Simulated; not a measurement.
# ZrSe2/ZrSe2 (1T multilayer): band gap by G0W0 on LDA, part 2 of 2

Wanted: the fundamental gap of ZrSe2/ZrSe2 (1T multilayer) with a many-body correction, and what it costs.

LDA, then G0W0 on it, plane waves, PAW. Known limits of the many-body steps: not at the basis limit; coarse mesh for a sheet; no spin-orbit coupling.

So far. Step 3 (Bands along the symmetry lines): The gap is indirect, with the least direct gap 0.79 eV higher.

## 4. One-shot GW

G0W0 replaces the xc potential by the self-energy, built once from these orbitals. Only a window of levels is corrected, while the sums run over the empty bands that the input names. This step takes PAW set soft_1 files.

This step: G0W0 on LDA, plane waves, PAW; PAW set soft_1.

input.yaml reads:

```yaml
crystal:
  lattice:
    - [3.7126241146, 0.0, 0.0]
    - [-1.8563120573, 3.2152267979, 0.0]
    - [0.0, 0.0, 41.4]
  atoms:
    - { symbol: Zr, position: [0.0, 0.0, 0.4281342289] }
    - { symbol: Se, position: [0.3333333333, 0.6666666667, 0.4661160946] }
    - { symbol: Se, position: [0.6666666667, 0.3333333333, 0.39033827] }
    - { symbol: Zr, position: [0.0, 0.0, 0.5718657711] }
    - { symbol: Se, position: [0.3333333333, 0.6666666667, 0.60966173] }
    - { symbol: Se, position: [0.6666666667, 0.3333333333, 0.5338839054] }
  periodic: [true, true, false]
kpoints:
  mp_grid: { grid: [6, 6, 1] }
hamiltonian:
  xc: lda
  pseudopotentials: { kind: paw, paw: { folder: soft_1 }, xc_functional: pbe }
scf:
  occupations: { method: fixed }
  convergence: { dr2_threshold: 1.0e-10 }
gw:
  n_empty_bands: 588
  ecut_chi: 65.0
  qp_bands: [v2, c2]
  qp_kpoints: band_edges
  screening: { model: contour_deformation }
```

Started as:

```console
$ dft run input.yaml --threads 4 --pin off --max-ram 17510MiB --backend cpu --events-out ev --progress --plain --runs-dir out
```

Numbers of over 12 decimals in the logs are rounded to 6 here.

Log:

```text
[...]
Crystal: 6 atoms, lattice volume = 494.189 Å³
Basis set: ecut = 420 eV, 9715 PW (Γ)
Bands: 53, of which v1, the nominal top of the filled ones, is band 44 counted from 1 (43 counted from 0)
Symmetry: 12 space group operations
[...]
k-points: 7 of 36
[...]
SCF iter   1: F=—  HF=-29697.029721 eV  |F-HF|=—  |Δ(HF+E_count)|=         —  Δρ=2.09e-2  dr2=3.23e0  ethr=3.10e-3  ⟨swp⟩=6.9  Hψ=1393  notcnv=0  defer=46
[...]
SCF iter  12: F=-29695.903028 eV  HF=-29695.903028 eV  |F-HF|=1.09e-11  |Δ(HF+E_count)|=  3.42e-10  Δρ=1.18e-7  dr2=5.52e-11  ethr=1.00e-12  ⟨swp⟩=20.6  Hψ=2109  notcnv=0
SCF 1 converged in 12 iterations: F = -29695.903028 eV  dr2 = 5.52e-11
[...]
G₀W₀ screening: q 1/7
[... further progress lines ...]
SCF converged after 12 iterations
Free energy (F): -29695.903028 eV
[...]
Internal energy: -29695.903028 eV  (E = F + TS)
E sigma→0 (E₀):  -29695.903028 eV
Fermi energy:    -5.637614 eV
[...]
--- Band table (eV; the first three rows and the last of 7) ---
  k-point 0: bands = [... 40 lower, -5.7851, -5.7851, -5.6376, -5.6376, -4.6839, -4.6839, -4.6611, -4.6611, ... 5 higher]
  k-point 1: bands = [... 40 lower, -6.7750, -6.5323, -6.3597, -6.1213, -4.7424, -4.7242, -3.8699, -3.8406, ... 5 higher]
  k-point 2: bands = [... 40 lower, -7.3193, -6.9492, -6.7313, -6.6584, -5.2661, -5.1549, -3.2713, -3.1991, ... 5 higher]
  k-point 6: bands = [... 40 lower, -8.0486, -7.8453, -7.8453, -7.5994, -3.8718, -3.8365, -3.4482, -3.4482, ... 5 higher]
--- G₀W₀: contour deformation, 8 samples at zero and on the imaginary axis and 2 off it, 36 q-points, 588 empty bands' worth ---
  eigenvalues of the whole cell's RPA ε∞ on this k-mesh (on a slab, of 1 + 4πα/V) = 1.2506, 9.1667, 9.1667; static W/v taken at q = 0 is 0.271017
  bands read: the sum over 632 bands ends inside a degenerate multiplet in 1 slot, whose members it reads at an even weight; the widest, k=0: bands 632 to 633 (counted from 1) at 1/2 each
  gw.qp_kpoints: band_edges: 4 of 7 stored k-points solved, in 1 pass; an edge of the gap read off the rows below is read off those points alone
    valence top: of the k-points left out ik 4 came nearest to being solved in a further pass, in band 44 (counted from 1, as in the quasiparticle table): it holds the edge there only if its correction is more favourable than any solved in that band by at least 0.892 eV; those differ by 0.107 eV
    conduction bottom: of the k-points left out ik 5 came nearest to being solved in a further pass, in band 45 (counted from 1, as in the quasiparticle table): it holds the edge there only if its correction is more favourable than any solved in that band by at least 0.858 eV; those differ by 0.136 eV
    ik  band        ε_KS         Σx   Σc(E_QP)       V_xc       Z   E_QP_lin       E_QP  E_QP is
     0    43     -5.6376   -17.5815     1.3944   -16.1940  0.7094    -5.6306    -5.6306  root
     0    44     -5.6376   -17.5815     1.3944   -16.1940  0.7094    -5.6306    -5.6306  root
     0    45     -4.6839   -10.6518    -4.8607   -16.2560  0.6902    -3.8947    -3.9404  root
     0    46     -4.6839   -10.6518    -4.8607   -16.2560  0.6902    -3.8947    -3.9404  root
     1    43     -6.3597   -16.8428     1.1421   -15.7387  0.7003    -6.3217    -6.3216  root
     1    44     -6.1213   -17.0366     1.5928   -15.4171  0.7010    -6.1481    -6.1480  root
     1    45     -4.7424   -10.4084    -4.6207   -15.7128  0.6918    -4.0218    -4.0586  root
     1    46     -4.7242   -10.5348    -4.5737   -15.7972  0.6930    -3.9980    -4.0355  root
     2    43     -6.7313   -17.2948     1.6747   -15.5655  0.6960    -6.7862    -6.7859  root
     2    44     -6.6584   -17.2272     1.8277   -15.3448  0.6919    -6.7130    -6.7131  root
     2    45     -5.2661   -10.1229    -4.2306   -14.9794  0.7002    -4.6134    -4.6402  root
     2    46     -5.1549   -10.3628    -4.1991   -15.1996  0.6986    -4.4882    -4.5171  root
     3    43     -6.9231   -17.1149     1.9262   -15.0959  0.6883    -7.0166    -7.0159  root
     3    44     -6.6707   -17.6149     1.9119   -15.6031  0.6982    -6.7710    -6.7706  root
     3    45     -5.4693   -10.2932    -4.0173   -14.9181  0.7016    -4.8378    -4.8617  root
     3    46     -5.3367   -10.5773    -4.0027   -15.2036  0.7002    -4.6861    -4.7131  root
```

Wall time 7.5 min (4 threads of Arm Neoverse V2, shared host); peak memory 4.8 GiB.

This step gave:

| Quantity | Value |
| --- | --- |
| bands summed | 632 |
| plane waves in the screening matrix | 625 |
| q-points in the mesh | 36 |
| G0W0 gap on the mesh | 0.7689 eV |
| k of the valence top | 0, 0, 0 |
| k of the conduction bottom | 0, -0.5, 0 |
| starting gap on the mesh | 0.1683 eV |
| Z at the valence top | 0.7094 |
| Z at the conduction bottom | 0.7016 |
| least direct G0W0 gap on the computed points | 1.690 eV |

The gap on the mesh goes from 0.17 eV to 0.77 eV, a correction of +0.60 eV. Between the two edge states, bare exchange in place of the xc potential would open the gap by 6.01 eV, and correlation takes back 5.41 eV.

Limits: finite bands, cutoff and mesh; coarse mesh for a sheet; no spin-orbit coupling. v1 is the top filled band, c1 the lowest empty one. The levels before and after the correction (eV, zero at the valence-band top of each column):

|  | conduction bottom | valence top |
| --- | --- | --- |
| Kohn-Sham | 0.17 | 0.00 |
| G0W0 | 0.77 | 0.00 |

|  | level | occupation | energy (eV) |
| --- | --- | --- | --- |
| Kohn-Sham | Γ v2-v1 | 2 | 0.000 |
| Kohn-Sham | Γ c1-c2 | 0 | 0.954 |
| Kohn-Sham | (0 -0.5 0) v2 | 2 | -1.285 |
| Kohn-Sham | (0 -0.5 0) v1 | 2 | -1.033 |
| Kohn-Sham | (0 -0.5 0) c1 | 0 | 0.168 |
| Kohn-Sham | (0 -0.5 0) c2 | 0 | 0.301 |
| G0W0 | Γ v2-v1 | 2 | 0.000 |
| G0W0 | Γ c1-c2 | 0 | 1.690 |
| G0W0 | (0 -0.5 0) v2 | 2 | -1.385 |
| G0W0 | (0 -0.5 0) v1 | 2 | -1.140 |
| G0W0 | (0 -0.5 0) c1 | 0 | 0.769 |
| G0W0 | (0 -0.5 0) c2 | 0 | 0.918 |

How the two edges are built up, in eV (the quasiparticle level is the starting level plus Σx plus Σc less Vxc):

| run | edge | start | Σx | Σc | Vxc | Z | QP |
| --- | --- | --- | --- | --- | --- | --- | --- |
| G0W0 | valence top | -5.64 | -17.58 | 1.39 | -16.19 | 0.71 | -5.63 |
| G0W0 | conduction bottom | -5.47 | -10.29 | -4.02 | -14.92 | 0.70 | -4.86 |

## 5. Spin-orbit coupling

The many-body steps leave out spin-orbit coupling, so its effect is taken from a two-component run, with twice the bands.

This step: DFT, LDA with spin-orbit coupling, plane waves, PAW; PAW set soft_1.

Edit input.yaml of step 4 so:

```diff
@@ -15,13 +15,17 @@
   mp_grid: { grid: [6, 6, 1] }
+  band_path:
+    path: [[0.0, 0.0, 0.0], [0.5, 0.0, 0.0], [0.3333333333, 0.3333333333, 0.0]]
+    npoints: 1
 hamiltonian:
   xc: lda
-  pseudopotentials: { kind: paw, paw: { folder: soft_1 }, xc_functional: pbe }
+  pseudopotentials: { kind: paw_fr, paw: { folder: soft_1 }, xc_functional: pbe }
 scf:
-  occupations: { method: fixed }
-  convergence: { dr2_threshold: 1.0e-10 }
-gw:
-  n_empty_bands: 588
-  ecut_chi: 65.0
-  qp_bands: [v2, c2]
-  qp_kpoints: band_edges
-  screening: { model: contour_deformation }
+  occupations: { method: fermi_dirac, width: 0.02 }
+  n_extra_bands: 12
+magnetization:
+  noncollinear: true
+  spin_orbit: true
+output:
+  eigenvalues: true
+  forces: true
+  stress: true
```

Log:

```text
[...]
non-collinear run that drives no moment, with spin-orbit: no starting moment large enough to seed its density (crystal.atoms[].spin), no starting occupations that ask for one, no magnetisation constraint and no magnetic field, so the semilocal B_xc is pinned to zero
Crystal: 6 atoms, lattice volume = 494.189 Å³
Basis set: ecut = 420 eV, 9715 PW (Γ)
Bands: 100, of which v1, the nominal top of the filled ones, is band 88 counted from 1 (87 counted from 0)
Symmetry: 12 space group operations + 12 with time reversal
[...]
k-points: 7 of 36
Projection manifold: j_resolved (fully-relativistic pseudo-atomic orbitals)
[...]
SCF iter   1: F=—  HF=-29699.285126 eV  |F-HF|=—  |Δ(HF+E_count)|=         —  Δρ=2.09e-2  dr2=3.24e0  dr2_m=0.00e0 (ungated)  ethr=3.10e-3  |M|=0.00e0 ∫|m|=0.00e0 μB  |m|>n=0.0e0 m-floor=0.0e0 τ_xc=0.0e0  β_m=0.30  ⟨swp⟩=10.4  Hψ=2132  notcnv=0
[...]
spin=Noncollinear: Resta preconditioning applied to the charge; magnetization (m_x, m_y, m_z) channels mix plain (no charge-response kernel on spin).
SCF iter   2: F=—  HF=-29698.520856 eV  |F-HF|=—  |Δ(HF+E_count)|=   7.64e-1  Δρ=1.23e-2  dr2=1.04e0  dr2_m=0.00e0 (ungated)  ethr=3.10e-3  |M|=0.00e0 ∫|m|=0.00e0 μB  |m|>n=0.0e0 m-floor=0.0e0 τ_xc=0.0e0  β_m=0.47  ⟨swp⟩=2.7  Hψ=535  notcnv=0  defer=38
[...]
SCF iter  11: F=-29698.169716 eV  HF=-29698.169716 eV  |F-HF|=2.16e-8  |Δ(HF+E_count)|=   9.30e-8  Δρ=1.76e-6  dr2=1.52e-8  dr2_m=0.00e0 (ungated)  ethr=1.14e-10  |M|=0.00e0 ∫|m|=0.00e0 μB  |m|>n=0.0e0 m-floor=0.0e0 τ_xc=0.0e0  ⟨swp⟩=17.3  Hψ=2038  notcnv=0
SCF 1 converged in 11 iterations: F = -29698.169716 eV  dr2 = 1.52e-8
[...]
SCF converged after 11 iterations
Magnetization: |M| = 0.0000 μB,  M = (+0.0000, +0.0000, +0.0000) μB
Absolute magnetization: 0.0000 μB (∫|m|)
  site 0: m = (+0.0000, +0.0000, +0.0000) μB, |m| = 0.0000 μB  (R = 1.09 Å)
  site 1: m = (+0.0000, +0.0000, +0.0000) μB, |m| = 0.0000 μB  (R = 1.10 Å)
  site 2: m = (+0.0000, +0.0000, +0.0000) μB, |m| = 0.0000 μB  (R = 1.09 Å)
  site 3: m = (+0.0000, +0.0000, +0.0000) μB, |m| = 0.0000 μB  (R = 1.09 Å)
  site 4: m = (+0.0000, +0.0000, +0.0000) μB, |m| = 0.0000 μB  (R = 1.09 Å)
  site 5: m = (+0.0000, +0.0000, +0.0000) μB, |m| = 0.0000 μB  (R = 1.10 Å)
Free energy (F): -29698.169716 eV
[...]
Internal energy: -29698.167249 eV  (E = F + TS)
E sigma→0 (E₀):  -29698.168483 eV
Entropy (-TS):   -0.002467 eV (-0.411 meV/atom)
Fermi energy:    -5.490290 eV
[...]
--- Forces (eV/Å), atoms counted from 1 ---
  atom   1  Zr    -0.00000000    -0.00000000     0.00467891
  atom   2  Se     0.00000000    -0.00000000     0.02332965
  atom   3  Se     0.00000000     0.00000000    -0.02571743
  atom   4  Zr    -0.00000000     0.00000000    -0.00467891
  atom   5  Se     0.00000000    -0.00000000     0.02571743
  atom   6  Se     0.00000000     0.00000000    -0.02332965
  max |Σ_I F_I| component: 3.47e-18 eV/Å
--- 2D stress c σ (N/m, compression-positive) ---
       -0.207712       0.000000       0.000000
        0.000000      -0.207712       0.000000
        0.000000       0.000000       0.000000
  P = ½ c Tr σ = -0.2077 N/m
--- Band table (eV; the first three rows and the last of 7) ---
  k-point 0: bands = [... 84 lower, -5.6302, -5.6302, -5.4795, -5.4795, -4.6810, -4.6810, -4.6737, -4.6737, ... 8 higher]
  k-point 1: bands = [... 84 lower, -6.3889, -6.3889, -6.0770, -6.0770, -4.7366, -4.7366, -4.7192, -4.7192, ... 8 higher]
  k-point 2: bands = [... 84 lower, -6.8287, -6.8287, -6.5674, -6.5674, -5.2603, -5.2603, -5.1502, -5.1502, ... 8 higher]
  k-point 6: bands = [... 84 lower, -7.8165, -7.8165, -7.5977, -7.5977, -3.8650, -3.8650, -3.8303, -3.8303, ... 8 higher]
```

Elapsed: 33 s, on 4 threads; peak memory 2.9 GiB.

Numbers from this step:

| Property | Result |
| --- | --- |
| gap | 0.01563 eV |
| valence top at | Γ |
| conduction bottom at | M |
| least direct gap | 0.7985 eV |
| cell height | 41.4 Å |
| thickness between outer atoms | 9.080 Å |
| ionisation potential (top face) | 5.479 eV |
| electron affinity (top face) | 5.464 eV |

The gap by band count is 0.02 eV. The coupling has all but closed it or inverted the bands, so the difference from LDA may be no measure of the shift.

With spin-orbit coupling the LDA gap goes from 0.169 eV to 0.016 eV, a change of −0.153 eV, read at the same corners and edge points and on the mesh. Added to the G0W0 gap, 0.769 eV, it gives 0.616 eV.

## 6. Outcome

```json
{
 "LDA gap": "0.17 eV, indirect",
 "G0W0 gap on the mesh": "0.77 eV, from k = Γ to k = (0.000, -0.500, 0.000)",
 "with the spin-orbit change": "0.62 eV",
 "GW settings": "6×6×1 mesh, 588 empty bands, screening to 65 eV, PAW set soft_1 files",
 "known limits": "not at the basis limit; coarse mesh for a sheet"
}
```

What this shows: G0W0 changes the gap by +0.60 eV, from 0.17 eV to 0.77 eV on the mesh: the valence edge shifts by +0.01 eV and the conduction edge by +0.61 eV on the run's own scale; in a sheet such absolute shifts are far from their band limit. Z is 0.71 and 0.70 at the edges, as usual for well-defined quasiparticles. The GW step took 7.5 min, about 63 times the 7.1 s of the LDA step. The run is at finite bands, cutoff and mesh; with a second rung (286 bands and 36 eV gave 0.68 eV, 632 bands and 65 eV 0.77 eV), a line in one over the bands estimates the limit at 0.84 eV on this mesh. The mesh in the plane is coarse for a sheet; gap and any exciton binding can still move on denser ones.

[Paths, hosts, dates, memory and timing lines, banners, echoed tables and standing remarks are left out of the program output.]

[Logs are printed without paths, hosts, clocks, repeated set-up lines and the standing remarks that a program may print on its own settings, such as how far it seeks lower states.]

[Runs of the session that timed out or met a known fault of the program may be left out.]

[Cells called generated may have been cut or substituted from an entry of the Crystallography Open Database or the Materials Project.]

[Hosts, paths, dates, database ids (printed as entryN), source tags and the programs' standing remarks are cut or masked in the printed files.]
